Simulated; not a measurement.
Records of electronic-structure calculations.

MgO(001) slab, 2 layers: the cell at rest. The cell holds 4 atoms: 2 Mg and 2 O. Cell: a = 2.877 Å, b = 2.877 Å, c = 28.010 Å, α = 90.0°, β = 90.0°, γ = 90.0°. Vacuum lies along c. The calculation used DFT PBEsol, scalar-relativistic, plane waves, PAW, with cutoff 420 eV, 8×8×1 k-mesh, fixed occupations in one of its runs. The space group after relaxation (within 0.01 Å) is P4/nmm and the lattice constant a is 2.877 Å. The lattice constant b is 2.877 Å. The area per atom is 2.07 Å² and the gap on the k-mesh is 3.61 eV. It took 3 runs, 7.5 s in all on 8 threads of Arm Neoverse V2, shared host (the runs of this entry). The largest force component left is 0.51 meV/Å, within the tolerances set. The relaxation keeps the symmetry of its start, so it says nothing on stability against lower symmetry. Values taken over the cell's volume include its vacuum. The starting cell was built on a prototype and not taken from a measurement.

[Hosts, paths, dates, database ids (printed as entryN), source tags and the programs' standing remarks are cut or masked in the printed files.]
